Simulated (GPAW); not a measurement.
# Near-edge structure at the Zn K edge of zinc-blende (ZnS)₁₋ₓ(ZnSe)ₓ at x = 0.5

Aim: the Zn K edge in zinc-blende (ZnS)₁₋ₓ(ZnSe)ₓ at x = 0.5, one member of a composition series.

Calculated with GPAW 26.7.0; X-ray absorption from dipole matrix elements to empty bands, plane-wave PAW PBE.

### 1. The structure

The cell holds 16 atoms: 8 Zn, 4 Se and 4 S. Cell: a = 7.833 Å, b = 7.833 Å, c = 7.833 Å, α = 60.0°, β = 60.0°, γ = 60.0°. 16-atom zinc-blende cell, 4 of 8 S sites taken by Se at random, lattice constants typed for the ends and interpolated (Vegard).

### 2. Relaxation

Bond lengths around the absorber set the edge shape, so the atoms are relaxed before any spectrum.

The input, relax.py:

```python
import numpy as np
from ase import Atoms
from ase.parallel import parprint, paropen
from gpaw import GPAW, PW, FermiDirac, Mixer, MixerDif, setup_paths
from ase.optimize import BFGS

atoms = Atoms('ZnSeZnSZnSZnSZnSeZnSeZnSZnSe',
    cell=[[0, 5.539, 5.539],
     [5.539, 0, 5.539],
     [5.539, 5.539, 0]],
    scaled_positions=[[0.001282, 0.999252, 0.000348],
     [0.124854, 0.126889, 0.124621],
     [0.002414, 0.001316, 0.50237],
     [0.128432, 0.122483, 0.62744],
     [0.003391, 0.497772, 0.997532],
     [0.126063, 0.626243, 0.124644],
     [0.000233, 0.499337, 0.501389],
     [0.123401, 0.62945, 0.622224],
     [0.499137, 0.001327, 0.998786],
     [0.622593, 0.125139, 0.124042],
     [0.501923, 0.998176, 0.499752],
     [0.623514, 0.12665, 0.628173],
     [0.500531, 0.498266, 0.000875],
     [0.624653, 0.624976, 0.124574],
     [0.499868, 0.49831, 0.501567],
     [0.624105, 0.624544, 0.627357]],
    pbc=True)
atoms.calc = GPAW(legacy_gpaw=True, mode=PW(400, force_complex_dtype=True), xc='PBE', setups={},
    kpts={'size': (3, 3, 3), 'gamma': True}, occupations=FermiDirac(0.08),
    charge=0, mixer=Mixer(0.1, 5, 50), maxiter=150,
    convergence={'density': 0.0001, 'eigenstates': 1e-6}, txt='relax.txt')
steps = []
opt = BFGS(atoms, logfile='-')
opt.attach(lambda: steps.append([atoms.get_potential_energy(), float(np.linalg.norm(atoms.get_forces(), axis=1).max())]))
done = opt.run(fmax=0.05, steps=30)
out = dict(done=bool(done), steps=steps, frac=atoms.get_scaled_positions().tolist())
import json
with paropen('out.json', 'w') as f:
    json.dump(out, f)
```

On the command line:

```sh
OMP_NUM_THREADS=1 mpirun -n 4 gpaw python relax.py
```

Numbers of over 12 decimals in the logs are rounded to 6 here.

Output:

```text
Input parameters:
  convergence: {density: 0.0001,
                eigenstates: 1e-06}
  kpts: {gamma: True,
         size: (3, 3, 3)}
  maxiter: 150
  mixer: {backend: pulay,
          beta: 0.1,
          method: separate,
          nmaxold: 5,
          weight: 50}
  mode: {ecut: 400.0,
         force_complex_dtype: True,
         name: pw}
  occupations: {fixmagmom: False,
                name: fermi-dirac,
[...]
14 Zn    0.00997    0.01159    0.00535
 15 Se    0.00115   -0.00075    0.00679
Step     Time          Energy          fmax
BFGS:    0 02:36:33      -51.250473        0.870224
BFGS:    1 02:37:18      -51.310804        0.727984
BFGS:    2 02:38:21      -51.474975        0.130196
BFGS:    3 02:38:57      -51.477666        0.133312
BFGS:    4 02:39:30      -51.479700        0.089701
BFGS:    5 02:40:02      -51.481454        0.051579
BFGS:    6 02:40:30      -51.481854        0.039449
[key lines of the parts left out:]
Converged after 6 iterations.
Dipole moment: (-23.990160, -29.154689, -26.510888) |e|*Ang
Free energy:    -51.481854
Fermi level: 4.71939
```

It took 5.3 min on 4 MPI ranks of Arm Neoverse V2, shared host; peak memory 0.38 GiB.

In 6 steps the energy fell by 231 meV (energies extrapolated to zero smearing) and the largest force to 0.039 eV/Å. Atom 15 (Zn; the text counts from 1, the script from 0) is among those that moved most, by 0.09 Å.

### 3. The field without a hole

The ground state comes first: it tells whether the system has a gap, which decides how the excited electron is treated.

The input, scf.py:

```python
import numpy as np
from ase import Atoms
from ase.parallel import parprint, paropen
from gpaw import GPAW, PW, FermiDirac, Mixer, MixerDif, setup_paths
from gpaw.test import gen
setup_paths.insert(0, '.')
gen('Zn', name='nch1s', xcname='PBE', corehole=(1, 0, 0), write_xml=True)
from gpaw.mpi import world
world.barrier()

atoms = Atoms('ZnSeZnSZnSZnSZnSeZnSeZnSZnSe',
    cell=[[0, 5.539, 5.539],
     [5.539, 0, 5.539],
     [5.539, 5.539, 0]],
    scaled_positions=[[0.0074164, 0.9920897, 0.9946969],
     [0.1231303, 0.1267068, 0.126009],
     [0.0081397, 0.9947247, 0.5078553],
     [0.1260155, 0.1258168, 0.6263008],
     [0.9981927, 0.5108566, 0.9947316],
     [0.1247724, 0.6241799, 0.1258359],
     [0.0102957, 0.4968964, 0.4968096],
     [0.1245791, 0.6262976, 0.6244036],
     [0.5021997, 0.9886975, 0.0041076],
     [0.6256809, 0.1249227, 0.1242886],
     [0.491704, 0.0019975, 0.5037051],
     [0.6262854, 0.1259954, 0.6246649],
     [0.4926173, 0.5068232, 0.0078785],
     [0.6266115, 0.6235118, 0.1251144],
     [0.4922524, 0.5079732, 0.4932536],
     [0.6264279, 0.6227754, 0.6260024]],
    pbc=True)
atoms.calc = calc = GPAW(legacy_gpaw=True, mode=PW(400, force_complex_dtype=True), xc='PBE', setups={0: 'nch1s'},
    kpts={'size': (3, 3, 3), 'gamma': True}, occupations=FermiDirac(0.05),
    charge=0, mixer=Mixer(0.1, 5, 50), maxiter=150,
    convergence={'density': 0.0001, 'eigenstates': 1e-6}, txt='scf.txt')
energy = atoms.get_potential_energy() + calc.get_reference_energy()
ef = calc.get_fermi_level()
out = dict(energy=energy, fermi=ef, forces=atoms.get_forces().tolist())
parprint(f'all-electron energy {energy:.4f} eV, Fermi level {ef:.4f} eV')
ev = np.array([[calc.get_eigenvalues(k, s) for k in range(len(calc.get_ibz_k_points()))] for s in range(calc.get_number_of_spins())])
out['homo'], out['lumo'], out['counts'] = ev[ev < ef].max(), ev[ev > ef].min(), sorted(set((ev < ef).sum((0, 2)).tolist()))
out['filled'] = (ev[:, 0] < ef).sum(1).tolist()
import json
with paropen('out.json', 'w') as f:
    json.dump(out, f)
```

On the command line:

```sh
OMP_NUM_THREADS=1 mpirun -n 4 gpaw python scf.py
```

Output:

```text
Input parameters:
  convergence: {density: 0.0001,
                eigenstates: 1e-06}
  kpts: {gamma: True,
         size: (3, 3, 3)}
  maxiter: 150
  mixer: {backend: pulay,
          beta: 0.1,
          method: separate,
          nmaxold: 5,
          weight: 50}
  mode: {ecut: 400.0,
         force_complex_dtype: True,
         name: pw}
  occupations: {fixmagmom: False,
                name: fermi-dirac,
                width: 0.05}
  setups: {0: nch1s}
  xc: PBE

Initialize ...

[... PAW data sets ...]

Reference energy: -698735.222048  # eV

Spin-paired calculation

[... convergence settings ...]
Symmetries present (total): 1
  [... symmetry matrices ...]

27 k-points: 3 x 3 x 3 Monkhorst-Pack grid
14 k-points in the irreducible part of the Brillouin zone
       k-points in crystal coordinates                weights
   0:     0.00000000    0.00000000    0.00000000          1/27
   1:     0.00000000    0.00000000    0.33333333          2/27
   2:     0.00000000    0.33333333   -0.33333333          2/27
   3:     0.00000000    0.33333333    0.00000000          2/27
   4:     0.00000000    0.33333333    0.33333333          2/27
   5:     0.33333333   -0.33333333   -0.33333333          2/27
   6:     0.33333333   -0.33333333    0.00000000          2/27
   7:     0.33333333   -0.33333333    0.33333333          2/27
   8:     0.33333333    0.00000000   -0.33333333          2/27
   9:     0.33333333    0.00000000    0.00000000          2/27
          ...
  13:     0.33333333    0.33333333    0.33333333          2/27

Wave functions: Plane wave expansion
  Cutoff energy: 400.000 eV
  Number of coefficients (min, max): 6175, 6183
  Pulay-stress correction: 0.000000 eV/Ang^3 (de/decut=0.000000)
  Using FFTW library
  Wavefunction extrapolation:
    Improved wavefunction reuse through dual PAW basis

Occupation numbers: Fermi-Dirac:
  width: 0.0500  # eV

Eigensolver
   Davidson(niter=2)

Densities:
  Coarse grid: 40*40*40 grid
  Fine grid: 80*80*80 grid
  Total Charge: 0.000000

Density mixing:
  Method: separate
  Backend: pulay
  Linear mixing parameter: 0.1
  old densities: 5
  Width of damping distribution: 1.1
  Damping of long wavelength oscillations: 50

[... Hamiltonian set-up ...]
Number of atoms: 16
Number of atomic orbitals: 104
Number of bands in calculation: 91
Number of valence electrons: 144
Bands to converge: occupied

... initialized

Initializing position-dependent things.

Density initialized from atomic densities
Creating initial wave functions:
  91 bands from LCAO basis set

                              Zn

                  Zn    Se
               S
                   Zn            Zn
                 Se
           Zn            Zn
         Se  Zn       S
              S
                  Zn
               S
       Se

Atomic positions and initial magnetic moments

Positions:
   0 Zn    11.004811    5.550706    5.536264    ( 0.0000,  0.0000,  0.0000)
   1 Se     1.399793    1.379983    1.383848    ( 0.0000,  0.0000,  0.0000)
   2 Zn     8.322791    2.858096    5.554866    ( 0.0000,  0.0000,  0.0000)
   3 S      4.165979    4.167080    1.394899    ( 0.0000,  0.0000,  0.0000)
   4 Zn     8.339453   11.038808    8.358624    ( 0.0000,  0.0000,  0.0000)
   5 S      4.154338    1.388119    4.148447    ( 0.0000,  0.0000,  0.0000)
   6 Zn     5.504138    2.808856    2.809337    ( 0.0000,  0.0000,  0.0000)
[...]
13 S      4.146641    4.163810    6.924433    ( 0.0000,  0.0000,  0.0000)
  14 Zn     5.545795    5.458718    5.540250    ( 0.0000,  0.0000,  0.0000)
  15 Se     6.916980    6.937211    6.919337    ( 0.0000,  0.0000,  0.0000)

Unit cell:
           periodic     x           y           z      points  spacing
  1. axis:    yes    0.000000    5.539000    5.539000    40     0.1599
  2. axis:    yes    5.539000    0.000000    5.539000    40     0.1599
  3. axis:    yes    5.539000    5.539000    0.000000    40     0.1599

  Lengths:   7.833329   7.833329   7.833329
  Angles:   60.000000  60.000000  60.000000

Effective grid spacing dv^(1/3) = 0.1745

iter:   1   -52.538747
iter:   2   -52.638935   -0.24  -1.19
iter:   3   -51.418991   -1.09  -1.26
iter:   4   -51.538991   -1.61  -1.58
iter:   5   -51.795715   -1.56  -1.67
iter:   6   -51.538651   -2.59  -2.12
iter:   7   -51.499563   -2.07  -2.50
iter:   8   -51.482181c  -3.59  -2.87
iter:   9   -51.482439c  -4.41  -3.27
iter:  10   -51.484236c  -4.70  -3.29
iter:  11   -51.488438c  -4.33  -3.20
iter:  12   -51.481500c  -3.29  -3.03
iter:  13   -51.481571c  -4.43  -3.52
iter:  14   -51.481183c  -5.30  -3.46
iter:  15   -51.481318c  -4.54  -3.73
iter:  16   -51.481157c  -5.76  -3.82
iter:  17   -51.481134c  -5.75  -3.93
iter:  18   -51.481194c  -5.70  -4.05c
iter:  19   -51.481144c  -5.54  -4.13c
iter:  20   -51.481144c  -6.86c -4.67c

Converged after 20 iterations.

Dipole moment: (-23.991154, -29.155464, -26.511678) |e|*Ang

Energy contributions relative to reference atoms: (reference = -698735.222048)

Kinetic:       +101.124548
Potential:      -85.601813
External:        +0.000000
XC:             -66.716675
Entropy (-ST):   -0.000000
Local:           -0.287203
SIC:             +0.000000
--------------------------
Free energy:    -51.481144
Extrapolated:   -51.481144

Showing only first 2 kpts
 Kpt  Band  Eigenvalues  Occupancy
  0    70      3.89455    2.00000
  0    71      3.91229    2.00000
  0    72      5.43875    0.00000
  0    73      6.58921    0.00000

  1    70      3.59046    2.00000
  1    71      3.64566    2.00000
  1    72      6.60161    0.00000
  1    73      6.82394    0.00000

Fermi level: 4.69369

Gap: 1.526 eV
Transition (v -> c):
  (s=0, k=0, n=71, [0.00, 0.00, 0.00]) -> (s=0, k=0, n=72, [0.00, 0.00, 0.00])
No difference between direct/indirect transitions

Forces in eV/Ang:
  0 Zn    0.00241    0.01410    0.00632
  1 Se   -0.00323   -0.00100    0.00526
  2 Zn   -0.03622   -0.01195   -0.01343
  3 S     0.00223   -0.01842   -0.01001
  4 Zn   -0.00094    0.01901   -0.00966
  5 S     0.00399    0.00064    0.00179
  6 Zn    0.01478   -0.00869    0.01285
[...]
13 S     0.00022   -0.00155   -0.00150
 14 Zn    0.00995    0.01200    0.00500
 15 Se    0.00031   -0.00008    0.00737
Scalar-relativistic atomic PBE calculation for Zn (Zinc, Z=30)
Core hole in 1s state (1s occupation: 2.0)
600 radial gridpoints.
|------------------------------------------------|
|------------------------------------------------|
[... the atom generator's iteration count ...]

Energy contributions:
-------------------------
Kinetic:    +1823.613160
XC:           -71.504391
Potential:  -3547.729445
-------------------------
Total:      -1795.620676

state      eigenvalue         ekin         rmax
-----------------------------------------------
1s^2.0 :  -349.886846   450.954911        0.033
2s^2.0 :   -42.553114    85.456797        0.189
2p^6.0 :   -36.898923    83.258415        0.152
3s^2.0 :    -4.747216    18.925213        0.588
3p^6.0 :    -3.065290    16.692437        0.592
3d^10.0:    -0.372700    11.038803        0.566
4s^2.0 :    -0.219651     1.423087        2.092
4p^0.0 :    -0.041035     0.518678        3.084
-----------------------------------------------
(units: Bohr and Hartree)

Generating PAW setup
Kinetic energy of the core from tauc = 1727.898395
Cutoffs:
rc(s)=2.430
rc(p)=2.400
rc(d)=2.230
rc(vbar)=2.260
rc(comp)=2.200
rc(nct)=2.430

Kinetic energy of the core states: 1710.378955
Charge: 0.0
Core electrons: 18.0
Valence electrons: 12.0
Pseudo-core charge: 0.104275
Shape function alpha=2.066
Pseudo-electron charge 3.892839
state    eigenvalue         norm
--------------------------------
4s(2) :    -0.219651     1.125459
*s    :     0.780349
4p(0) :    -0.041035     1.007410
*p    :     0.958965
3d(10):    -0.372700     0.153765
*d    :     0.627300
--------------------------------

Diagonalizing with gridspacing h=0.050

state   all-electron     PAW
-------------------------------
4s:      -0.219651    -0.219820
4p:      -0.041035    -0.041071
3d:      -0.372700    -0.373322
*f:                    0.071886
-------------------------------
all-electron energy -698786.7032 eV, Fermi level 4.6937 eV
```

Run time: 1.7 min. Hardware: 4 MPI ranks; peak memory 0.37 GiB.

The mesh shows a gap of 1.53 eV. The excited electron is kept all the same, so that all members of the series, with or without a gap, are treated alike.

### 4. Reference energy of the cell

The photon energy needs a difference of total energies, so the cell and mesh of the coming hole run are first run without a hole.

Changes to scf.py since step 3:

```diff
@@ -32,3 +32,3 @@
 atoms.calc = calc = GPAW(legacy_gpaw=True, mode=PW(400, force_complex_dtype=True), xc='PBE', setups={0: 'nch1s'},
-    kpts={'size': (3, 3, 3), 'gamma': True}, occupations=FermiDirac(0.05),
+    kpts={'size': (3, 3, 3), 'gamma': True}, occupations=FermiDirac(0.02),
     charge=0, mixer=Mixer(0.1, 5, 50), maxiter=150,
```

Output:

```text
Input parameters:
  convergence: {density: 0.0001,
                eigenstates: 1e-06}
  kpts: {gamma: True,
         size: (3, 3, 3)}
  maxiter: 150
  mixer: {backend: pulay,
          beta: 0.1,
          method: separate,
          nmaxold: 5,
          weight: 50}
  mode: {ecut: 400.0,
         force_complex_dtype: True,
         name: pw}
  occupations: {fixmagmom: False,
                name: fermi-dirac,
[...]
*s    :     0.780349
4p(0) :    -0.041035     1.007410
*p    :     0.958965
3d(10):    -0.372700     0.153765
*d    :     0.627300
--------------------------------

Diagonalizing with gridspacing h=0.050

state   all-electron     PAW
-------------------------------
4s:      -0.219651    -0.219820
4p:      -0.041035    -0.041071
3d:      -0.372700    -0.373322
*f:                    0.071886
-------------------------------
all-electron energy -698786.7032 eV, Fermi level 4.3978 eV
[key lines of the parts left out:]
Converged after 20 iterations.
Dipole moment: (-23.991154, -29.155463, -26.511678) |e|*Ang
Free energy:    -51.481144
Fermi level: 4.39779
```

Wall time 99 s (4 MPI ranks); peak memory 0.37 GiB; 6.6 min of CPU time.

Reference energy: -698786.703 eV with the cores included.

(Part 1 of 3 ends here.)

[Banner, clock and machine lines of the logs are left out without a mark of their own.]

[Logs are printed without paths, hosts, clocks, repeated set-up lines and the standing remarks that a program may print on its own settings, such as how far it seeks lower states.]

[Hosts, paths, dates, database ids (printed as entryN), source tags and the programs' standing remarks are cut or masked in the printed files.]

[Lists of maxima count a maximum above −3 eV only where it reaches 4 % of the highest in the window and stands out from its surroundings by 2 % of it (1.5 % where it reaches 55 %); shoulders and weaker maxima are passed over, and of the rest the first, up to two pre-edge ones and the few strongest are named.]
